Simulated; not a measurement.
# λ, α²F and ρ(T) of AgAu in the L11 ordering

How good a conductor is AgAu in the L11 ordering when only phonons scatter, and how much computing does the answer need?

Calculated with an electronic-structure code; DFT LDA, scalar-relativistic, plane waves, PAW.

The structure was built from a prototype and need not be the compound's stable phase.

## 1. Starting point

The structure is trigonal, space group R-3m (No. 166). Conventional cell: a = 2.889 Å, b = 2.889 Å, c = 14.151 Å, α = 90.00°, β = 90.00°, γ = 120.00°. Nearest to Ag lie 6 Au at 2.89 Å and 6 Ag at 2.89 Å. Au has 6 Ag at 2.89 Å and 6 Au at 2.89 Å nearest. Farther neighbours are not listed.

## 2. Relaxing cell and atoms

Lattice constant and positions set the bands and the force constants, so the cell is relaxed first.

input.yaml

```yaml
crystal:
  lattice:
    - [4.08501, 2.0425, 2.0425]
    - [2.0425, 4.08501, 2.0425]
    - [2.0425, 2.0425, 4.08501]
  atoms:
    - { symbol: Ag, position: [0.0, 0.0, 0.0] }
    - { symbol: Au, position: [0.5, 0.5, 0.5] }
kpoints:
  mp_grid: { grid: [12, 12, 12] }
hamiltonian:
  xc: lda
scf:
  occupations: { method: gaussian, width: 0.1 }
output:
  forces: true
  stress: true
  eigenvalues: true
relax:
  adjacent_minimum: "off"
  f_tol: 0.005
  max_steps: 80
  cell: { stress_tol: 0.05 }
```

Run with:

```bash
$ dft run input.yaml --threads 4 --pin off --max-ram 8192MiB --backend cpu --events-out ev --progress --plain --runs-dir out
```

Numbers of over 12 decimals in the logs are rounded to 6 here.

Log:

```text
basis.fft_grid_basis auto: the FFT boxes are laid along the combinations [[1, 0, -1], [0, 1, -1], [0, 0, 1]] of the cell's own vectors, 2.889, 2.889 and 5.003 Å long. The dense box has 20×20×36 points. Along the cell's own vectors, as sized, it would have 36×36×36, 3.24 times as many. Of the 12 symmetry operations that the crystal satisfies within crystal.symmetry.tolerance (time reversal apart; of a slab, those that [...]
Engine: dft, aarch64-unknown-linux-gnu
Pseudopotentials: kind: paw
Pseudopotential: Ag, paw, valence charge 19, recommended cutoff 420 eV (normal), Ag.paw
Pseudopotential: Au, paw, valence charge 19, recommended cutoff 420 eV (normal), Au.paw
Functional definition: SPW92
  exchange = slater_x
  correlation = pw_c
Crystal: 2 atoms, lattice volume = 34.084 Å³
Basis set: ecut = 420 eV, 663 PW (Γ), FFT grids on a1−a3, a2−a3, a3
Bands: 23, of which v1, the nominal top of the filled ones, is band 19 counted from 1 (18 counted from 0)
Symmetry: 12 space group operations
Space group: R-3m (ITA 166), of the structure as read, at distance tolerance 3.2e-5 Å
k-points: 189 of 1728
Non-local potential: Ag, projectors of the file, l = 0: 3, l = 1: 2, l = 2: 2, l = 3: 1
Non-local potential: Au, projectors of the file, l = 0: 3, l = 1: 2, l = 2: 2, l = 3: 1
PAW form: soft (Blöchl's): semilocal exchange-correlation on the pseudo side does not see the compensation charge
PAW frozen core: Ag, regenerated for the run's functional, and the local potential with it (the file was generated under x = pbe(κ = 0.804, μ = 0.219515), c = pbe(β = 0.066725))
PAW frozen core: Au, regenerated for the run's functional, and the local potential with it (the file was generated under x = pbe(κ = 0.804, μ = 0.219515), c = pbe(β = 0.066725))
PAW one-centre angular grid: Ag, 590 points (default); XC on 64 Gauss nodes
PAW one-centre angular grid: Au, 590 points (default); XC on 64 Gauss nodes
Initial density: superposition of atomic densities (neutral atoms: chi_scale 0, normalization atom), corrected by the library's trained network
Initial wavefunctions: pseudopotential atomic-orbital guess
Functional: x = slater, c = lda
SCF iter   1: F=—  HF=-20323.164591 eV  |F-HF|=—  |Δ(HF+E_count)|=         —  Δρ=1.19e-2  dr2=4.00e-2  ethr=1.77e-3  ⟨swp⟩=4.6  Hψ=16150  notcnv=0
preconditioner: auto → Kerker (q_TF=auto, 2.778 Å⁻¹)  [metal: Δε(μ)=0.070 eV  Ē_g=11.109 eV  σ=0.100 eV  W_gap=0.37  n_scr=16 (ndim 8)  ℏωp=29.8 eV  f_vac=0.000  D(μ)=0.53/eV (n_scr^D=2)]
SCF iter   2: F=—  HF=-20323.154700 eV  |F-HF|=—  |Δ(HF+E_count)|=   9.89e-3  Δρ=4.03e-3  dr2=3.20e-3  ethr=1.05e-4  ⟨swp⟩=2.6  Hψ=8246  notcnv=0  defer=1
SCF iter   3: F=—  HF=-20323.153715 eV  |F-HF|=—  |Δ(HF+E_count)|=   9.85e-4  Δρ=1.55e-3  dr2=3.39e-4  ethr=8.43e-6  ⟨swp⟩=2.2  Hψ=5587  notcnv=0  defer=1
SCF iter   4: F=—  HF=-20323.153616 eV  |F-HF|=—  |Δ(HF+E_count)|=   9.89e-5  Δρ=2.08e-4  dr2=1.81e-5  ethr=8.93e-7  ⟨swp⟩=2.9  Hψ=8149  notcnv=0  defer=1
SCF iter   5: F=—  HF=-20323.153618 eV  |F-HF|=—  |Δ(HF+E_count)|=   2.05e-6  Δρ=6.71e-5  dr2=3.80e-6  ethr=4.75e-8  ⟨swp⟩=1.1  Hψ=4328  notcnv=0  defer=1
SCF iter   6: F=—  HF=-20323.153617 eV  |F-HF|=—  |Δ(HF+E_count)|=   1.10e-6  Δρ=2.46e-5  dr2=3.53e-7  ethr=1.00e-8  ⟨swp⟩=2.3  Hψ=6364  notcnv=0  defer=1
SCF iter   7: F=-20323.153617 eV  HF=-20323.153617 eV  |F-HF|=8.79e-9  |Δ(HF+E_count)|=   1.07e-7  Δρ=5.22e-6  dr2=1.19e-8  ethr=2.63e-10  ⟨swp⟩=4.9  Hψ=15908  notcnv=0
SCF 1 converged in 7 iterations: F = -20323.153617 eV  dr2 = 1.19e-8
  greatest PAW one-centre occupation: 1.003 electrons in one spin orbital (limit 2), on the Au atom at site 1 (counted from 0), in its partial waves of l = 0
relax step   1: F+E_penalty+E_count = -20323.15361700 eV  Δ(F+E_penalty+E_count) = +0.000e0 eV  max|allowed force component| = 2.693e-28 eV/Å  Δτ_max = 0.0000 Å  P = -6.712 GPa  Ω = 34.084 Å³  (7 SCF iters, dr2 threshold 1.00e-7 eV, accepted)
Crystal: 2 atoms, lattice volume = 30.178 Å³
Basis set: ecut = 420 eV, 603 PW (Γ), FFT grids on a1−a3, a2−a3, a3
Initial density: handed on by an earlier stage of this run
Initial wavefunctions: those handed on with the density
iter 1 solved again at ethr=2.65e-4 eV; its pass at ethr=3.10e-3 eV (dr2=1.01e-1 eV) is discarded
SCF iter   1: F=—  HF=-20323.108998 eV  |F-HF|=—  |Δ(HF+E_count)|=         —  Δρ=1.31e-2  dr2=1.01e-1  ethr=2.65e-4  ⟨swp⟩=1.0  Hψ=21750  notcnv=0
preconditioner: auto → Kerker (q_TF=auto, 2.835 Å⁻¹)  [metal: Δε(μ)=0.022 eV  Ē_g=12.264 eV  σ=0.100 eV  W_gap=0.12  n_scr=16 (ndim 8)  ℏωp=31.7 eV  f_vac=0.000  D(μ)=0.65/eV (n_scr^D=2)]
SCF iter   2: F=—  HF=-20323.090088 eV  |F-HF|=—  |Δ(HF+E_count)|=   1.89e-2  Δρ=6.56e-3  dr2=2.85e-2  ethr=2.65e-4  ⟨swp⟩=1.1  Hψ=4375  notcnv=0
SCF iter   3: F=—  HF=-20323.082908 eV  |F-HF|=—  |Δ(HF+E_count)|=   7.18e-3  Δρ=2.15e-3  dr2=3.90e-3  ethr=7.51e-5  ⟨swp⟩=1.3  Hψ=4634  notcnv=0
SCF iter   4: F=—  HF=-20323.081793 eV  |F-HF|=—  |Δ(HF+E_count)|=   1.12e-3  Δρ=8.32e-4  dr2=2.70e-4  ethr=1.03e-5  ⟨swp⟩=1.6  Hψ=6102  notcnv=0
SCF iter   5: F=—  HF=-20323.081711 eV  |F-HF|=—  |Δ(HF+E_count)|=   8.27e-5  Δρ=3.27e-4  dr2=5.33e-5  ethr=7.11e-7  ⟨swp⟩=2.1  Hψ=7060  notcnv=0
SCF iter   6: F=—  HF=-20323.081693 eV  |F-HF|=—  |Δ(HF+E_count)|=   1.76e-5  Δρ=7.92e-5  dr2=1.42e-6  ethr=1.40e-7  ⟨swp⟩=2.3  Hψ=6328  notcnv=0
SCF iter   7: F=-20323.081693 eV  HF=-20323.081693 eV  |F-HF|=6.34e-8  |Δ(HF+E_count)|=   2.53e-7  Δρ=1.69e-5  dr2=9.88e-8  ethr=5.26e-10  ⟨swp⟩=5.6  Hψ=17749  notcnv=0
SCF 2 converged in 7 iterations: F = -20323.081693 eV  dr2 = 9.88e-8
relax step   2: F+E_penalty+E_count = -20323.08169259 eV  Δ(F+E_penalty+E_count) = +7.192e-2 eV  max|allowed force component| = 9.677e-29 eV/Å  Δτ_max = 0.0000 Å  P = +15.690 GPa  Ω = 30.178 Å³  energy of the carried Pulay correction = +8.022e-4 eV  (7 SCF iters, dr2 threshold 2.00e-7 eV, rejected (line search))
Crystal: 2 atoms, lattice volume = 32.811 Å³
iter 1 solved again at ethr=1.38e-4 eV; its pass at ethr=3.10e-3 eV (dr2=5.26e-2 eV) is discarded
SCF iter   1: F=—  HF=-20323.201575 eV  |F-HF|=—  |Δ(HF+E_count)|=         —  Δρ=8.79e-3  dr2=5.36e-2  ethr=1.38e-4  ⟨swp⟩=1.0  Hψ=21850  notcnv=0
preconditioner: auto → Kerker (q_TF=auto, 2.796 Å⁻¹)  [metal: Δε(μ)=0.056 eV  Ē_g=11.545 eV  σ=0.100 eV  W_gap=0.30  n_scr=16 (ndim 8)  ℏωp=30.4 eV  f_vac=0.000  D(μ)=0.55/eV (n_scr^D=2)]
SCF iter   2: F=—  HF=-20323.191750 eV  |F-HF|=—  |Δ(HF+E_count)|=   9.83e-3  Δρ=4.61e-3  dr2=1.66e-2  ethr=1.38e-4  ⟨swp⟩=1.0  Hψ=4347  notcnv=0
SCF iter   3: F=—  HF=-20323.187596 eV  |F-HF|=—  |Δ(HF+E_count)|=   4.15e-3  Δρ=1.46e-3  dr2=2.09e-3  ethr=4.36e-5  ⟨swp⟩=1.4  Hψ=4611  notcnv=0
SCF iter   4: F=—  HF=-20323.187010 eV  |F-HF|=—  |Δ(HF+E_count)|=   5.86e-4  Δρ=5.88e-4  dr2=1.57e-4  ethr=5.50e-6  ⟨swp⟩=1.6  Hψ=5757  notcnv=0
SCF iter   5: F=—  HF=-20323.186966 eV  |F-HF|=—  |Δ(HF+E_count)|=   4.41e-5  Δρ=2.60e-4  dr2=3.54e-5  ethr=4.13e-7  ⟨swp⟩=2.0  Hψ=6958  notcnv=0
SCF iter   6: F=—  HF=-20323.186955 eV  |F-HF|=—  |Δ(HF+E_count)|=   1.13e-5  Δρ=5.92e-5  dr2=7.73e-7  ethr=9.31e-8  ⟨swp⟩=2.4  Hψ=6371  notcnv=0
SCF iter   7: F=—  HF=-20323.186945 eV  |F-HF|=—  |Δ(HF+E_count)|=   9.75e-6  Δρ=1.34e-5  dr2=6.93e-8  ethr=2.03e-9  ⟨swp⟩=2.3  Hψ=7057  notcnv=0
SCF iter   8: F=—  HF=-20323.186945 eV  |F-HF|=—  |Δ(HF+E_count)|=   1.11e-8  Δρ=2.44e-6  dr2=1.67e-9  ethr=1.82e-10  ⟨swp⟩=2.1  Hψ=6526  notcnv=0
SCF iter   9: F=—  HF=-20323.186945 eV  |F-HF|=—  |Δ(HF+E_count)|=  1.67e-10  Δρ=4.43e-7  dr2=6.32e-11  ethr=4.39e-12  ⟨swp⟩=2.4  Hψ=7543  notcnv=0
SCF iter  10: F=-20323.186945 eV  HF=-20323.186945 eV  |F-HF|=3.64e-12  |Δ(HF+E_count)|=  7.28e-12  Δρ=9.56e-8  dr2=2.37e-12  ethr=1.00e-12  ⟨swp⟩=5.1  Hψ=18014  notcnv=0
SCF 3 converged in 10 iterations: F = -20323.186945 eV  dr2 = 2.37e-12
relax step   3: F+E_penalty+E_count = -20323.18694493 eV  Δ(F+E_penalty+E_count) = -3.333e-2 eV  max|allowed force component| = 1.346e-28 eV/Å  Δτ_max = 0.0000 Å  P = -1.296 GPa  Ω = 32.811 Å³  energy of the carried Pulay correction = +2.511e-4 eV  (10 SCF iters, accepted)
[...]
relax step   4: F+E_penalty+E_count = -20323.18811349 eV  Δ(F+E_penalty+E_count) = -1.169e-3 eV  max|allowed force component| = 9.256e-29 eV/Å  Δτ_max = 0.0000 Å  P = -0.007 GPa  Ω = 32.554 Å³  energy of the carried Pulay correction = +3.030e-4 eV  (6 SCF iters, dr2 threshold 2.00e-7 eV, accepted)
[...]
relax step   5: F+E_penalty+E_count = -20323.18811874 eV  Δ(F+E_penalty+E_count) = -5.247e-6 eV  max|allowed force component| = 9.256e-29 eV/Å  Δτ_max = 0.0000 Å  P = +0.011 GPa  Ω = 32.551 Å³  energy of the carried Pulay correction = +3.036e-4 eV  (3 SCF iters, dr2 threshold 1.49e-8 eV, accepted)
Initial wavefunctions: pseudopotential atomic-orbital guess (no wavefunctions were taken with the density)
iter 1 solved again at ethr=2.50e-9 eV; its pass at ethr=3.10e-3 eV (dr2=9.48e-7 eV) is discarded
SCF iter   1: F=—  HF=-20323.187771 eV  |F-HF|=—  |Δ(HF+E_count)|=         —  Δρ=9.07e-5  dr2=3.93e-7  ethr=2.50e-9  ⟨swp⟩=4.1  Hψ=30868  notcnv=0
preconditioner: auto → Kerker (q_TF=auto, 2.800 Å⁻¹)  [metal: Δε(μ)=0.018 eV  Ē_g=11.586 eV  σ=0.100 eV  W_gap=0.10  n_scr=16 (ndim 8)  ℏωp=30.5 eV  f_vac=0.000  D(μ)=0.49/eV (n_scr^D=2)]
SCF iter   2: F=—  HF=-20323.187771 eV  |F-HF|=—  |Δ(HF+E_count)|=   4.23e-8  Δρ=4.63e-5  dr2=1.04e-7  ethr=1.03e-9  ⟨swp⟩=2.7  Hψ=8271  notcnv=0
SCF iter   3: F=—  HF=-20323.187771 eV  |F-HF|=—  |Δ(HF+E_count)|=   1.26e-8  Δρ=9.07e-6  dr2=4.41e-9  ethr=2.75e-10  ⟨swp⟩=2.8  Hψ=7350  notcnv=0
SCF iter   4: F=—  HF=-20323.187771 eV  |F-HF|=—  |Δ(HF+E_count)|=  5.82e-11  Δρ=8.79e-7  dr2=2.92e-10  ethr=1.16e-11  ⟨swp⟩=2.2  Hψ=7944  notcnv=0
SCF iter   5: F=—  HF=-20323.187771 eV  |F-HF|=—  |Δ(HF+E_count)|=  3.64e-12  Δρ=3.54e-7  dr2=6.27e-11  ethr=1.00e-12  ⟨swp⟩=1.1  Hψ=4358  notcnv=0
SCF iter   6: F=-20323.187771 eV  HF=-20323.187771 eV  |F-HF|=1.46e-11  |Δ(HF+E_count)|=  7.28e-12  Δρ=1.03e-7  dr2=8.15e-12  ethr=1.00e-12  ⟨swp⟩=5.0  Hψ=17867  notcnv=0
SCF 6 converged in 6 iterations: F = -20323.187771 eV  dr2 = 8.15e-12
relax step   6: F+E_penalty+E_count = -20323.18777134 eV  Δ(F+E_penalty+E_count) = +3.474e-4 eV  max|allowed force component| = 1.094e-28 eV/Å  Δτ_max = 0.0000 Å  P = +0.018 GPa  Ω = 32.551 Å³  stress off target by 3.90e-2 GPa  SCF on the basis re-selected at this cell (its energy is not comparable with the rows above)  (6 SCF iters)
basis re-selected at this cell: Δ(F+E_penalty+E_count) = +3.474e-4 eV, ΔP = +0.007 GPa vs the last step (what re-selecting the basis moved, of the pressure what is left beyond the Pulay correction that the steps carried, after the strain that the cell walked since its last selection, with what the two solves' SCF thresholds leave and, on support functions, any second-order correction that the steps lacked; it is no m [...]
SCF converged after 6 iterations
Free energy (F): -20323.187771 eV
Harris-Foulkes:  -20323.187771 eV  (|F-HF|=1.46e-11)
Internal energy: -20323.185345 eV  (E = F + TS)
E sigma→0 (E₀):  -20323.186558 eV
Entropy (-TS):   -0.002426 eV (-1.213 meV/atom)
Fermi energy:    19.756013 eV
--- Per-component energies (eV) ---
  E_band       = -415.764135
  E_kinetic    = 1133.927441
  E_local      = -3766.424022  (includes V_loc(G=0)·N_el)
  E_nonlocal   = 167.450638
  E_hartree    = 1670.051836
  E_xc         = -411.422034
  E_vxc        = -510.966344  (∫ρ·V_xc dr)
  E_paw        = -13193.495948  (= ΣΔE_a)
  E_vpaw       = -779.857129  (= ΣTr[D̂ρ^β])
  E_aug_tail   = 0.001519  (compensation charges beyond the density's cutoff)
  E_ewald      = -5924.522300
  E_core_change = 1.247525  (= ΣΔE_core)
  E_smearing   = -0.002426  (= −TS)
  E_closure    = -0.000000  (closes the sum)
  Σ components = -20323.187771   (vs F -20323.187771, Δ=0.00e0)
--- Forces (eV/Å), atoms counted from 1 ---
  atom   1  Ag    -0.00000000    -0.00000000     0.00000000
  atom   2  Au    -0.00000000    -0.00000000     0.00000000
  max |Σ_I F_I| component: 3.20e-28 eV/Å
--- Stress (GPa, compression-positive) ---
        0.017951      -0.021018      -0.021018
       -0.021018       0.017951      -0.021018
       -0.021018      -0.021018       0.017951
  P = ⅓ Tr σ = 0.0180 GPa (0.180 kbar)
--- Band table (eV; the first three rows and the last of 189) ---
  k-point 0: bands = [... 15 lower, 16.2198, 16.2198, 17.4340, 17.4340, 18.9334, 23.4788, 34.1793, 35.0596]
  k-point 1: bands = [... 15 lower, 16.1242, 16.2557, 16.7669, 17.3786, 19.7712, 23.5457, 34.2853, 35.1973]
  k-point 2: bands = [... 15 lower, 15.7827, 16.0200, 16.3980, 17.2279, 21.0409, 23.9012, 32.7669, 35.2426]
  k-point 188: bands = [... 15 lower, 15.2302, 16.0687, 16.0687, 16.7619, 16.7619, 31.0113, 31.7258, 35.2305]
--- Relaxed structure (5 steps of the walk, 4 accepted, 1 SCFs on fresh bases) ---
  F+E_penalty+E_count = -20323.18777134 eV   max|allowed force component| = 1.094e-28 eV/Å   (the final SCF, on the basis selected at the relaxed cell)
  cell:  # Å, volume = 32.5507 Å³
    - [4.015108, 1.999832, 1.999832]
    - [1.999832, 4.015108, 1.999832]
    - [1.999832, 1.999832, 4.015108]
  atoms:
    - { symbol: Ag, position: [0, 0, 0] }
    - { symbol: Au, position: [0.500000, 0.500000, 0.500000] }
```

Wall time 9.6 s (4 threads of Arm Neoverse V2, shared host); peak memory 0.43 GiB.

Relaxation path:

```tsv
step	energy less that of the first step (eV)	largest force component (eV/Å)	pressure (GPa)	volume (Å³)
1	0.0000	0.0000	-6.71	34.08
2	0.0719	0.0000	15.69	30.18
3	-0.0333	0.0000	-1.30	32.81
4	-0.0345	0.0000	-0.01	32.55
5	-0.0345	0.0000	0.01	32.55
6*	-0.0342	0.0000	0.02	32.55
```

Relaxation steps marked * repeat the geometry before them on a plane-wave basis chosen anew for their cell, so energy and pressure can jump there. Relaxation step 2 was tried and not accepted.

The run keeps the 12 symmetry operations that it works with, so distortions that break them were not tested.

```tsv
conventional cell, symmetrised	before	after	change
a (Å)	2.889	2.850	-1.3 %
b (Å)	2.889	2.850	-1.3 %
c (Å)	14.151	13.882	-1.9 %
volume (Å³/atom)	17.04	16.28	-4.5 %
```

Final coordinates:

```xyz
2
Lattice="4.0151 1.9998 1.9998 1.9998 4.0151 1.9998 1.9998 1.9998 4.0151" Properties=species:S:1:pos:R:3 pbc="T T T"
Ag    0.0000    0.0000    0.0000
Au    4.0074    4.0074    4.0074
```

This step gave:

```
pressure          : 0.01795 GPa
volume per atom   : 16.28 Å³
metallic on mesh  : yes
gap on the k-mesh : 0 eV
```

The largest force is now zero by symmetry and the largest stress component 0.021 GPa.

## 3. Tight relaxation

No force is left; the cell is relaxed once more with another smearing and tight thresholds.

input.yaml, the sections that differ from step 2:

```yaml
crystal:
  lattice:
    - [4.0151075569, 1.9998323957, 1.9998323957]
    - [1.9998323957, 4.0151075569, 1.9998323957]
    - [1.9998323957, 1.9998323957, 4.0151075569]
  atoms:
    - { symbol: Ag, position: [0.0, 0.0, 0.0] }
    - { symbol: Au, position: [0.5, 0.5, 0.5] }
scf:
  occupations: { method: methfessel_paxton, width: 0.2 }
relax:
  adjacent_minimum: "off"
  f_tol: 0.001
  max_steps: 60
  cell: { stress_tol: 0.01 }
# kpoints, hamiltonian, output: as in step 2
```

Log:

```text
[the first part of the log is left out]
  E_xc         = -411.419477
  E_vxc        = -510.962981  (∫ρ·V_xc dr)
  E_paw        = -13193.499258  (= ΣΔE_a)
  E_vpaw       = -779.862583  (= ΣTr[D̂ρ^β])
  E_aug_tail   = 0.001518  (compensation charges beyond the density's cutoff)
  E_ewald      = -5924.240024
  E_core_change = 1.247525  (= ΣΔE_core)
  E_smearing   = 0.001326  (= −TS)
  E_closure    = -0.000000  (closes the sum)
  Σ components = -20323.185768   (vs F -20323.185768, Δ=0.00e0)
[...]
--- Stress (GPa, compression-positive) ---
       -0.000077       0.000075       0.000075
        0.000075      -0.000077       0.000075
        0.000075       0.000075      -0.000077
  P = ⅓ Tr σ = -0.0001 GPa (-0.001 kbar)
--- Band table (eV; the first three rows and the last of 189) ---
[...]
--- Relaxed structure (4 steps of the walk, 3 accepted, 1 SCFs on fresh bases) ---
[...]
cell:  # Å, volume = 32.5551 Å³
    - [4.013921, 1.997862, 1.997862]
    - [1.997862, 4.013921, 1.997862]
    - [1.997862, 1.997862, 4.013921]
  atoms:
    - { symbol: Ag, position: [0, 0, 0] }
    - { symbol: Au, position: [0.500000, 0.500000, 0.500000] }
```

Elapsed: 7.3 s, on 4 threads; peak memory 0.42 GiB; 27 s of CPU time.

Little changed from the start: no atom moved by 0.005 Å and no cell edge by 0.1 %.

Numbers from this step:

* pressure: -7.66e-5 GPa

The largest force is now zero by symmetry and the largest stress component 7.7e-5 GPa, small enough for phonons.

(Part 1 of 4 ends here.)

[Logs are printed without paths, hosts, clocks, repeated set-up lines and the standing remarks that a program may print on its own settings, such as how far it seeks lower states.]

[Hosts, paths, dates, database ids (printed as entryN), source tags and the programs' standing remarks are cut or masked in the printed files.]
